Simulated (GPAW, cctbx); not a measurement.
# By hand: from a DFT structure factor to an extinction distance in CdSe

CdSe, P6_3mc (no. 186), a = 4.3913 Å, b = 4.3913 Å, c = 7.1081 Å, α = 90.00°, β = 90.00°, γ = 120.00°.

| atom | mult. | x | y | z |
| --- | --- | --- | --- | --- |
| Cd1 | 2 | 1/3 | 2/3 | 0.9999 |
| Se1 | 2 | 1/3 | 2/3 | 0.3771 |

The structure was built from the wurtzite structure type, with a starting volume within about 10 % of a database entry's, and then relaxed; it need not be the stable form.

A DFT run (GPAW, PBE, 450 eV, 5×5×3 k-points (along the axes of the calculation cell), Fermi–Dirac width 0.05 eV) gives the static X-ray structure factor of 100 as 73.190 e for the conventional cell; superposed free atoms give 73.077 e. **Problem.** Find the Fourier component V of the crystal potential and the two-beam extinction distance at 80 kV in both cases.

### 1. Geometry

The cell volume is Ω = 118.70 Å³ and d(100) = 3.8030 Å, so g = 1/d = 0.2630 Å⁻¹.

### 2. The nuclei

Electrons feel nuclei as well as electrons, so the nuclear charges are summed with the same phases.

Phase sums Σ exp(2πi h·x), turned so that the total is real and positive: Cd +1.000, Se +1.000. Then F_Z = 48 × (+1.000) + 34 × (+1.000) = 82.00 e. The electron term has the same sign for this reflection.

### 3. Mott–Bethe

Poisson's equation, term by term, gives V = (e/4πε₀)(F_Z − F)/(πΩg²), with e/4πε₀ = 14.3996 V Å.

The prefactor is 14.3996 × 3.8030²/(π × 118.70) = 0.55846 V per electron. Free atoms: (82.00 − 73.077) × 0.55846 = 4.983 V. Crystal: (82.00 − 73.190) × 0.55846 = 4.920 V. F changes by +0.15 % and V by -1.3 %: the same 0.11 e is measured against F_Z − F = 8.9 e in place of F = 73.1 e.

### 4. Extinction distance

In the two-beam case ξ = 1/(λU) with U = 2γm₀eV/h², that is ξ = 150.41 V Å²/(γλV).

At 80 kV, λ = 0.04176 Å and γ = 1.1566. Free atoms: ξ = 625 Å. Crystal: ξ = 633 Å. The thickness fringes go as sin²(πt/ξ), so the two patterns slip by a quarter of a period when t|1/ξ₁ − 1/ξ₀| = 1/4, at t ≈ 1234 nm, thicker than usual samples. Thermal motion, absorption and many-beam coupling, left out here, change a real pattern.

### 5. Answer

V(100) is 4.92 V against 4.98 V, and ξ is 633 against 625 Å. Limits: static atoms, two beams.

Measured cost of the runs behind these results (CdSe), on shared hosts:

| program | run | level | atoms | k-mesh | cutoff | hardware | wall time |
| --- | --- | --- | --- | --- | --- | --- | --- |
| GPAW | relaxation | PBE | 4 | 4×4×2 | 570 eV | 4 MPI ranks of Arm Neoverse V2 | 26 s |
| GPAW | SCF and density | PBE | 4 | 5×5×3 | 450 eV | 4 MPI ranks of Arm Neoverse V2 | 7.3 s |
| cctbx | structure factors | – | – | – | – | 1 thread of Arm Neoverse V2 | 0.28 s |

Each time is that of one step. Some steps read the files of earlier runs, which need not all be listed here.
